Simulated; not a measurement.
**Cu chain started as a dimerised line: one chain at several levels of theory**

Wanted: the relaxed geometry and the open channels of the Cu chain started as a dimerised line, by several methods.

Calculated with an electronic-structure code; DFT PBE, plane waves, PAW; relaxation of a chain's period, in the first sound run; inputs show where later runs differ.

### Step 1. The structure

The cell holds 2 atoms: 2 Cu. Cell: a = 7.500 Å, b = 7.500 Å, c = 5.016 Å, α = 90.0°, β = 90.0°, γ = 90.0°. Vacuum lies along a and b. The structure's axis is c.

### Step 2. Relaxing the period, level PBE, cutoff 420 eV

Band widths follow the bond lengths, so the chain is relaxed first. The atoms and the third cell vector are free; the box across stays fixed as vacuum. Moments are seeded so that a magnetic state can form if it lies lower. A Fermi-Dirac smearing is set since the result may be a metal. The pressure printed is a third of the stress's trace over the whole box, vacuum included; only the stress along the axis is relaxed.

Contents of input.yaml:

```yaml
crystal:
  lattice:
    - [7.5, 0.0, 0.0]
    - [0.0, 7.5, 0.0]
    - [0.0, 0.0, 5.016]
  atoms:
    - { symbol: Cu, position: [0.5, 0.5, 0.0], spin: 0.5 }
    - { symbol: Cu, position: [0.5, 0.5, 0.45], spin: 0.5 }
magnetization:
  spin_polarized: true
kpoints:
  mp_grid: { grid: [1, 1, 16] }
scf:
  occupations: { method: fermi_dirac, width: 0.05 }
hamiltonian:
  xc: pbe
relax:
  cell: { fix: [a, b, alpha, beta, gamma] }
  max_steps: 60
```

Started as:

```sh
$ dft run input.yaml --threads 4 --pin off --max-ram 8192MiB --backend cpu --events-out ev --progress --plain --runs-dir out
```

Numbers of over 12 decimals in the logs are rounded to 6 here.

What it wrote:

```text
Engine: dft, aarch64-unknown-linux-gnu
Pseudopotentials: kind: paw
Pseudopotential: Cu, paw, valence charge 19, recommended cutoff 420 eV (normal), Cu.paw
Functional definition: PBE
  parameter kappa = 0.804
  parameter beta = 0.066725
  exchange = pbe_x(kappa = kappa, mu = beta*pi^2/3)
  correlation = pbe_c(beta = beta)
Crystal: 2 atoms, lattice volume = 282.150 Å³
Basis set: ecut = 420 eV, 5545 PW (Γ), exchange–correlation on 108×108×72 points (8 copies of the dense FFT grid, shifted against one another)
Bands: 24, of which v1, the nominal top of the filled ones, is band 19 counted from 1 (18 counted from 0)
Symmetry: 16 space group operations
Space group: P4/mmm (ITA 123), of the structure as read, at distance tolerance 6.6e-5 Å
Magnetic group: BNS 123.339 (UNI 999), of the structure as read, at distance tolerance 6.6e-5 Å
k-points: 9 of 16
Non-local potential: Cu, projectors of the file, l = 0: 3, l = 1: 2, l = 2: 3, l = 3: 1
PAW form: soft (Blöchl's): semilocal exchange-correlation on the pseudo side does not see the compensation charge
PAW one-centre angular grid: Cu, 590 points (default); XC on 64 Gauss nodes
Initial density: superposition of atomic densities (neutral atoms: chi_scale 0, normalization atom)
Starting moments: Σ|m| = 1 μB on 2 of 2 sites
Initial wavefunctions: pseudopotential atomic-orbital guess
Functional: x = pbe(κ = 0.804, μ = 0.219515), c = pbe(β = 0.066725)
SCF iter   1: F=—  HF=-13246.406998 eV  |F-HF|=—  |Δ(HF+E_count)|=         —  Δρ=2.74e-2 (↑2.74e-2 ↓1.55e-2)  dr2=3.18e0  dr2_m=1.37e-1  M=0.604 μB ∫|m|=0.637 μB  β_m=0.30  ethr=3.10e-3  ⟨swp⟩=5.9  Hψ=1954  notcnv=0
preconditioner: auto → LDOS  [metal: Δε(μ)=0.048 eV  Ē_g=4.495 eV  σ=0.050 eV  W_gap=0.23  n_scr=38 (ndim 8)  ℏωp=10.4 eV  f_vac=0.742  D(μ)=6.09/eV (n_scr^D=38)]
spin=Collinear: LDOS preconditioning applied to the charge; magnetization (m = ρ↑ − ρ↓) channel mixes plain (no charge-response kernel on spin).
SCF iter   2: F=—  HF=-13246.079490 eV  |F-HF|=—  |Δ(HF+E_count)|=   3.28e-1  Δρ=1.68e-2 (↑1.68e-2 ↓5.73e-3)  dr2=3.88e-1  dr2_m=2.93e-1  M=0.347 μB ∫|m|=0.375 μB  β_m=0.30  ethr=3.10e-3  ⟨swp⟩=2.0  Hψ=845  notcnv=0  defer=8
SCF iter   3: F=—  HF=-13246.067196 eV  |F-HF|=—  |Δ(HF+E_count)|=   1.23e-2  Δρ=1.25e-2 (↑1.25e-2 ↓5.34e-3)  dr2=1.67e-1  dr2_m=1.96e-1  M=0.301 μB ∫|m|=0.323 μB  β_m=0.30  ethr=1.02e-3  ⟨swp⟩=1.7  Hψ=447  notcnv=0  defer=8
SCF iter   4: F=—  HF=-13246.075303 eV  |F-HF|=—  |Δ(HF+E_count)|=   8.11e-3  Δρ=9.61e-3 (↑9.61e-3 ↓5.40e-3)  dr2=7.22e-2  dr2_m=1.42e-1  M=0.241 μB ∫|m|=0.264 μB  β_m=0.30  ethr=4.39e-4  ⟨swp⟩=1.0  Hψ=424  notcnv=0  defer=8
SCF iter   5: F=—  HF=-13246.101384 eV  |F-HF|=—  |Δ(HF+E_count)|=   2.61e-2  Δρ=6.93e-3 (↑6.89e-3 ↓6.93e-3)  dr2=2.65e-3  dr2_m=1.23e-1  M=0.157 μB ∫|m|=0.184 μB  β_m=0.30  ethr=1.90e-4  ⟨swp⟩=2.3  Hψ=574  notcnv=0  defer=8
SCF iter   6: F=—  HF=-13246.112877 eV  |F-HF|=—  |Δ(HF+E_count)|=   1.15e-2  Δρ=6.99e-3 (↑4.73e-3 ↓6.99e-3)  dr2=1.02e-2  dr2_m=8.81e-2  M=0.112 μB ∫|m|=0.139 μB  β_m=0.30  ethr=6.97e-6  ⟨swp⟩=2.0  Hψ=693  notcnv=0  defer=8
SCF iter   7: F=—  HF=-13246.118051 eV  |F-HF|=—  |Δ(HF+E_count)|=   5.17e-3  Δρ=4.51e-3 (↑3.95e-3 ↓4.51e-3)  dr2=7.09e-4  dr2_m=4.63e-2  M=0.109 μB ∫|m|=0.132 μB  β_m=0.30  ethr=6.97e-6  ⟨swp⟩=2.0  Hψ=706  notcnv=0  defer=8
SCF iter   8: F=—  HF=-13246.120662 eV  |F-HF|=—  |Δ(HF+E_count)|=   2.61e-3  Δρ=3.70e-3 (↑2.97e-3 ↓3.70e-3)  dr2=1.13e-3  dr2_m=2.88e-2  M=0.095 μB ∫|m|=0.115 μB  β_m=0.30  ethr=1.87e-6  ⟨swp⟩=2.0  Hψ=568  notcnv=0  defer=8
Mixer restart at iter 8: flushing history
spin-set hold released at iteration 8 (site moments contracting): the magnetisation degrees of freedom join the quasi-Newton model from the next iteration; the mixer history was flushed
SCF iter   9: F=—  HF=-13246.122204 eV  |F-HF|=—  |Δ(HF+E_count)|=   1.54e-3  Δρ=2.83e-3 (↑2.36e-3 ↓2.83e-3)  dr2=5.44e-4  dr2_m=1.74e-2  M=0.086 μB ∫|m|=0.103 μB  β_m=0.62  ethr=1.87e-6  ⟨swp⟩=1.9  Hψ=555  notcnv=0  defer=8
SCF iter  10: F=—  HF=-13246.125115 eV  |F-HF|=—  |Δ(HF+E_count)|=   2.91e-3  Δρ=1.04e-3 (↑2.77e-4 ↓1.04e-3)  dr2=1.15e-3  dr2_m=1.09e-3  M=0.032 μB ∫|m|=0.040 μB  β_m=0.53  ethr=1.43e-6  ⟨swp⟩=2.0  Hψ=747  notcnv=0  defer=8
SCF iter  11: F=—  HF=-13246.125072 eV  |F-HF|=—  |Δ(HF+E_count)|=   4.30e-5  Δρ=3.76e-4 (↑3.76e-4 ↓3.04e-4)  dr2=1.88e-5  dr2_m=2.95e-4  M=0.023 μB ∫|m|=0.029 μB  β_m=0.76  ethr=1.43e-6  ⟨swp⟩=2.1  Hψ=726  notcnv=0  defer=9
SCF iter  12: F=—  HF=-13246.125160 eV  |F-HF|=—  |Δ(HF+E_count)|=   8.75e-5  Δρ=1.78e-4 (↑1.78e-4 ↓6.89e-5)  dr2=2.20e-5  dr2_m=3.79e-5  M=0.010 μB ∫|m|=0.013 μB  β_m=0.88  ethr=4.94e-8  ⟨swp⟩=2.1  Hψ=822  notcnv=0  defer=9
SCF iter  13: F=—  HF=-13246.125147 eV  |F-HF|=—  |Δ(HF+E_count)|=   1.22e-5  Δρ=6.46e-5 (↑6.46e-5 ↓6.09e-5)  dr2=3.76e-5  dr2_m=8.40e-8  M=0.001 μB ∫|m|=0.002 μB  β_m=0.74  ethr=4.94e-8  ⟨swp⟩=2.0  Hψ=692  notcnv=0  defer=9
SCF iter  14: F=—  HF=-13246.125143 eV  |F-HF|=—  |Δ(HF+E_count)|=   4.57e-6  Δρ=3.24e-5 (↑3.24e-5 ↓2.97e-5)  dr2=7.43e-6  dr2_m=3.80e-8  M=0.001 μB ∫|m|=0.001 μB  β_m=0.61  ethr=4.94e-8  ⟨swp⟩=2.4  Hψ=611  notcnv=0  defer=9
SCF iter  15: F=—  HF=-13246.125142 eV  |F-HF|=—  |Δ(HF+E_count)|=   4.16e-7  Δρ=4.33e-6 (↑4.33e-6 ↓4.04e-6)  dr2=2.63e-8  dr2_m=4.18e-8  M=0.001 μB ∫|m|=0.001 μB  β_m=0.81  ethr=2.63e-10  ⟨swp⟩=3.2  Hψ=1725  notcnv=0
SCF iter  16: F=—  HF=-13246.125143 eV  |F-HF|=—  |Δ(HF+E_count)|=   5.04e-8  Δρ=1.63e-6 (↑1.30e-6 ↓1.63e-6)  dr2=4.43e-9  dr2_m=4.00e-9  M=0.000 μB ∫|m|=0.000 μB  β_m=0.90  ethr=6.93e-11  ⟨swp⟩=4.0  Hψ=1293  notcnv=0
SCF iter  17: F=—  HF=-13246.125143 eV  |F-HF|=—  |Δ(HF+E_count)|=   2.70e-8  Δρ=6.30e-7 (↑5.96e-7 ↓6.30e-7)  dr2=2.05e-11  dr2_m=9.63e-10  M=0.000 μB ∫|m|=0.000 μB  β_m=0.95  ethr=1.17e-11  ⟨swp⟩=3.4  Hψ=1106  notcnv=0
SCF iter  18: F=-13246.125143 eV  HF=-13246.125143 eV  |F-HF|=2.36e-11  |Δ(HF+E_count)|=   7.97e-9  Δρ=1.91e-7 (↑1.91e-7 ↓9.46e-8)  dr2=1.06e-10  dr2_m=3.41e-11  M=0.000 μB ∫|m|=0.000 μB  ethr=1.00e-12  ⟨swp⟩=3.3  Hψ=1056  notcnv=0
WARN: the starting moments were not kept: the SCF closed with an absolute magnetisation of 3.4e-5 μB, where they sum to 1 μB in size (2 sites). That is at most 0.1 of that sum. Measured as dr2_m measures the in/out step, that magnetisation stands 8.5e-11 eV from none, at or under the dr2_threshold of 1.0e-7 eV: it is no larger than a step whose dr2_m would equal this threshold. The system may hold no moment; this SCF [...]
SCF 1 converged in 18 iterations: F = -13246.125143 eV  dr2 = 1.06e-10
[...]
iter 12 did not close the SCF: its close was put off for a magnetic moment that had not settled (scf_convergence_deferred on its scf_iter line)
SCF iter  12: F=-13246.244568 eV  HF=-13246.244568 eV  |F-HF|=1.36e-9  |Δ(HF+E_count)|=   5.72e-9  Δρ=7.37e-7 (↑7.37e-7 ↓7.03e-7)  dr2=2.49e-9  dr2_m=5.30e-10  M=0.000 μB ∫|m|=0.000 μB  β_m=1.00  ethr=1.97e-11  ⟨swp⟩=2.0  Hψ=1381  notcnv=0
SCF iter  13: F=-13246.244568 eV  HF=-13246.244568 eV  |F-HF|=2.05e-9  |Δ(HF+E_count)|=   2.61e-9  Δρ=5.92e-7 (↑5.76e-7 ↓5.92e-7)  dr2=2.00e-9  dr2_m=6.58e-11  M=0.000 μB ∫|m|=0.000 μB  ethr=6.54e-12  ⟨swp⟩=1.8  Hψ=1403  notcnv=0
the starting moments were not kept: the SCF closed with an absolute magnetisation of 4.0e-5 μB, where they sum to 1 μB in size (2 sites). That is at most 0.1 of that sum. Measured as dr2_m measures the in/out step, that magnetisation stands 2.2e-10 eV from none, at or under the dr2_threshold of 2.0e-7 eV: it is no larger than a step whose dr2_m would equal this threshold.
SCF 3 converged in 13 iterations: F = -13246.244568 eV  dr2 = 2.00e-9
relax step   3: F+E_penalty+E_count = -13246.24456796 eV  Δ(F+E_penalty+E_count) = +4.791e-2 eV  max|allowed force component| = 1.800e0 eV/Å  Δτ_max = 0.1525 Å  P = +0.324 GPa  Ω = 256.966 Å³  energy of the carried Pulay correction = +1.655e-3 eV  fix = [a, b, alpha, beta, gamma]  (13 SCF iters, dr2 threshold 2.00e-7 eV, rejected (line search))
[...]
relax step   4: F+E_penalty+E_count = -13246.36359278 eV  Δ(F+E_penalty+E_count) = -7.112e-2 eV  max|allowed force component| = 3.758e-1 eV/Å  Δτ_max = 0.0377 Å  P = -0.250 GPa  Ω = 263.667 Å³  energy of the carried Pulay correction = +1.200e-3 eV  fix = [a, b, alpha, beta, gamma]  reactions: a -0.105, b -0.105 GPa  (15 SCF iters, accepted)
[...]
relax step   5: F+E_penalty+E_count = -13246.38270044 eV  Δ(F+E_penalty+E_count) = -1.911e-2 eV  max|allowed force component| = 9.534e-3 eV/Å  Δτ_max = 0.0269 Å  P = -0.079 GPa  Ω = 259.178 Å³  energy of the carried Pulay correction = +1.504e-3 eV  fix = [a, b, alpha, beta, gamma]  reactions: a -0.104, b -0.104 GPa  (12 SCF iters, dr2 threshold 2.00e-7 eV, accepted)
Basis set: ecut = 420 eV, 5111 PW (Γ), exchange–correlation on 108×108×64 points (8 copies of the dense FFT grid, shifted against one another)
Initial wavefunctions: pseudopotential atomic-orbital guess (no wavefunctions were taken with the density)
iter 1 solved again at ethr=5.35e-7 eV; its pass at ethr=3.10e-3 eV (dr2=2.03e-4 eV) is discarded
SCF iter   1: F=—  HF=-13246.380524 eV  |F-HF|=—  |Δ(HF+E_count)|=         —  Δρ=5.75e-5 (↑5.75e-5 ↓5.74e-5)  dr2=5.56e-6  dr2_m=4.39e-11  M=0.000 μB ∫|m|=0.000 μB  β_m=0.30  ethr=5.35e-7  ⟨swp⟩=2.9  Hψ=2896  notcnv=0
preconditioner: auto → Resta (q_TF=auto, 1.981 Å⁻¹)  ε∞=5.3  [insulator: Δε(μ)=0.228 eV  Ē_g=5.215 eV  σ=0.050 eV  W_gap=0.79  n_scr=38 (ndim 8)  ℏωp=10.8 eV  f_vac=0.753  D(μ)=2.72/eV (n_scr^D=10)  ε∞_Penn≈5.3  vacuum switching on, ρ_ref=2.0e-3 e/Å³]
spin=Collinear: Resta preconditioning applied to the charge; magnetization (m = ρ↑ − ρ↓) channel mixes plain (no charge-response kernel on spin).
SCF iter   2: F=—  HF=-13246.380531 eV  |F-HF|=—  |Δ(HF+E_count)|=   7.62e-6  Δρ=6.56e-5 (↑6.56e-5 ↓6.55e-5)  dr2=2.09e-5  dr2_m=3.26e-11  M=0.000 μB ∫|m|=0.000 μB  β_m=0.53  ethr=1.46e-8  ⟨swp⟩=2.0  Hψ=736  notcnv=0
SCF iter   3: F=—  HF=-13246.380535 eV  |F-HF|=—  |Δ(HF+E_count)|=   3.63e-6  Δρ=2.34e-5 (↑2.34e-5 ↓2.34e-5)  dr2=9.07e-7  dr2_m=2.02e-11  M=0.000 μB ∫|m|=0.000 μB  β_m=0.60  ethr=1.46e-8  ⟨swp⟩=2.0  Hψ=632  notcnv=0
SCF iter   4: F=—  HF=-13246.380462 eV  |F-HF|=—  |Δ(HF+E_count)|=   7.26e-5  Δρ=4.97e-6 (↑4.93e-6 ↓4.97e-6)  dr2=1.02e-7  dr2_m=6.85e-12  M=0.000 μB ∫|m|=0.000 μB  β_m=0.80  ethr=2.39e-9  ⟨swp⟩=2.0  Hψ=774  notcnv=0
SCF iter   5: F=—  HF=-13246.380462 eV  |F-HF|=—  |Δ(HF+E_count)|=   6.66e-8  Δρ=1.12e-6 (↑1.08e-6 ↓1.12e-6)  dr2=5.12e-9  dr2_m=2.93e-12  M=0.000 μB ∫|m|=0.000 μB  β_m=0.90  ethr=2.70e-10  ⟨swp⟩=2.0  Hψ=632  notcnv=0
SCF iter   6: F=—  HF=-13246.380462 eV  |F-HF|=—  |Δ(HF+E_count)|=   2.89e-9  Δρ=1.81e-7 (↑1.81e-7 ↓1.41e-7)  dr2=1.60e-10  dr2_m=1.42e-12  M=0.000 μB ∫|m|=0.000 μB  β_m=0.95  ethr=1.35e-11  ⟨swp⟩=2.0  Hψ=616  notcnv=0
SCF iter   7: F=-13246.380462 eV  HF=-13246.380462 eV  |F-HF|=3.64e-12  |Δ(HF+E_count)|=   7.61e-8  Δρ=5.34e-8 (↑5.34e-8 ↓2.28e-8)  dr2=1.22e-11  dr2_m=1.05e-12  M=0.000 μB ∫|m|=0.000 μB  ethr=1.00e-12  ⟨swp⟩=5.6  Hψ=1750  notcnv=0
the starting moments were not kept: the SCF closed with an absolute magnetisation of 9.3e-6 μB, where they sum to 1 μB in size (2 sites). That is at most 0.1 of that sum.
SCF 6 converged in 7 iterations: F = -13246.380462 eV  dr2 = 1.22e-11
relax step   6: F+E_penalty+E_count = -13246.38046240 eV  Δ(F+E_penalty+E_count) = +2.238e-3 eV  max|allowed force component| = 9.511e-3 eV/Å  Δτ_max = 0.0000 Å  P = -0.079 GPa  Ω = 259.178 Å³  fix = [a, b, alpha, beta, gamma]  reactions: a -0.103, b -0.103 GPa  stress off target by 2.89e-2 GPa on what of the cell is left free  SCF on the basis re-selected at this cell (its energy is not comparable with the rows above)  (7 SCF iters)
basis re-selected at this cell: Δ(F+E_penalty+E_count) = +2.238e-3 eV, ΔP = +0.001 GPa vs the last step (what re-selecting the basis moved, of the pressure what is left beyond the Pulay correction that the steps carried, after the strain that the cell walked since its last selection, with what the two solves' SCF thresholds leave and, on support functions, any second-order correction that the steps lacked; it is no measure of the basis error at this ecutwfc). The dense FFT grid was sized anew with the basis: this SCF ran on 54×54×32 points, the steps before it on 54×54×36, so part of this shift can come from that change (see relax.cell in the input reference). [rest of the remark cut]
SCF converged after 7 iterations
Magnetization: 0.0000 μB (19.0000 up, 19.0000 down)
Absolute magnetization: 0.0000 μB (∫|ρ↑−ρ↓|, with the PAW one-centre terms)
Spin contamination: 0.0000 ħ² per cell (⟨S²⟩ above its minimum at these occupations)
Per-site moments (μB) at R_I (Å): [(4.143063675377846e-6, 0.949891), (4.143063675303967e-6, 0.949891)]
Free energy (F): -13246.380462 eV
Harris-Foulkes:  -13246.380462 eV  (|F-HF|=3.64e-12)
Internal energy: -13246.353850 eV  (E = F + TS)
E sigma→0 (E₀):  -13246.367156 eV
Entropy (-TS):   -0.026612 eV (-13.306 meV/atom)
Fermi energy:    -3.263302 eV
--- Per-component energies (eV) ---
  E_band       = -1403.725797
  E_kinetic    = 600.156516
  E_local      = -18396.559246  (includes V_loc(G=0)·N_el)
  E_nonlocal   = 802.311490
  E_hartree    = 8376.897923
  E_xc         = -171.781340
  E_vxc        = -220.884543  (∫ρ·V_xc dr)
  E_paw        = -3346.680438  (= ΣΔE_a)
  E_vpaw       = -942.546960  (= ΣTr[D̂ρ^β])
  E_aug_tail   = 0.000544  (compensation charges beyond the density's cutoff)
  E_ewald      = -1110.699299
  E_smearing   = -0.026612  (= −TS)
  E_closure    = 0.000000  (closes the sum)
  Σ components = -13246.380462   (vs F -13246.380462, Δ=0.00e0)
--- Forces (eV/Å), atoms counted from 1 ---
  atom   1  Cu     0.00000000     0.00000000    -0.00951138
  atom   2  Cu     0.00000000     0.00000000     0.00951138
  max |Σ_I F_I| component: 0.00e0 eV/Å
--- Stress (GPa, compression-positive) ---
       -0.103417       0.000000       0.000000
        0.000000      -0.103417       0.000000
        0.000000       0.000000      -0.028913
  P = ⅓ Tr σ = -0.0786 GPa (-0.786 kbar)
--- Relaxed structure (5 steps of the walk, 4 accepted, 1 SCFs on fresh bases) ---
  F+E_penalty+E_count = -13246.38046240 eV   max|allowed force component| = 9.511e-3 eV/Å   (the final SCF, on the basis selected at the relaxed cell)
  cell:  # Å, volume = 259.1782 Å³
    - [7.5, 0.0, 0.0]
    - [0.0, 7.5, 0.0]
    - [0.0, 0.0, 4.607612]
  atoms:
    - { symbol: Cu, position: [0.5, 0.5, -0.024887] }
    - { symbol: Cu, position: [0.5, 0.5, 0.474887] }
```

Wall time 16 s (4 threads of Arm Neoverse V2, shared host); peak memory 0.58 GiB.

The steps of the relaxation:

```
step  energy less that of the first step (eV)  largest force component (eV/Å)  pressure (GPa)  volume (Å³)
   1                                   0.0000                          0.7802           -0.44       282.15
   2                                  -0.1673                          0.6621           -0.39       270.37
   3                                  -0.1194                          1.8002            0.32       256.97
   4                                  -0.2385                          0.3758           -0.25       263.67
   5                                  -0.2576                          0.0095           -0.08       259.18
  6*                                  -0.2553                          0.0095           -0.08       259.18
```

Relaxation steps marked * repeat the geometry before them on a plane-wave basis chosen anew for their cell, so energy and pressure can jump there. Relaxation step 3 was tried and not accepted.

Forces are held to the 16 operations that the run works with; a distortion that breaks them can't arise in this run.

```csv
cell as run,before,after,change
c (Å),5.016,4.608,-8.1 %
```

The atoms that moved most (Å, along periodic axes as changes of fractional coordinates times the final cell, across vacuum about the mean position):

```csv
atom,dx,dy,dz,length
Cu1,0.000,0.000,-0.115,0.115
Cu2,0.000,0.000,0.115,0.115
```

Final coordinates:

```cif
data_structure
_symmetry_space_group_name_H-M 'P 1'
_symmetry_Int_Tables_number 1
_cell_length_a 7.5000
_cell_length_b 7.5000
_cell_length_c 4.6076
_cell_angle_alpha 90.000
_cell_angle_beta 90.000
_cell_angle_gamma 90.000
_cell_volume 259.18
loop_
_atom_site_label
_atom_site_type_symbol
_atom_site_fract_x
_atom_site_fract_y
_atom_site_fract_z
_atom_site_occupancy
Cu1 Cu 0.50000 0.50000 0.97511 1
Cu2 Cu 0.50000 0.50000 0.47489 1
```

This step gave:

```yaml
energy_at_zero_smearing: -13246.3672 eV
cell_length_along_the_wire: 4.608 Å
```

The cell's length comes to 4.608 Å with no moment. The two atoms stand evenly on a line, so the true period is half of it.

[end of part 1 of 4]

[Logs are printed without paths, hosts, clocks, repeated set-up lines and the standing remarks that a program may print on its own settings, such as how far it seeks lower states.]

[Hosts, paths, dates, database ids (printed as entryN), source tags and the programs' standing remarks are cut or masked in the printed files.]
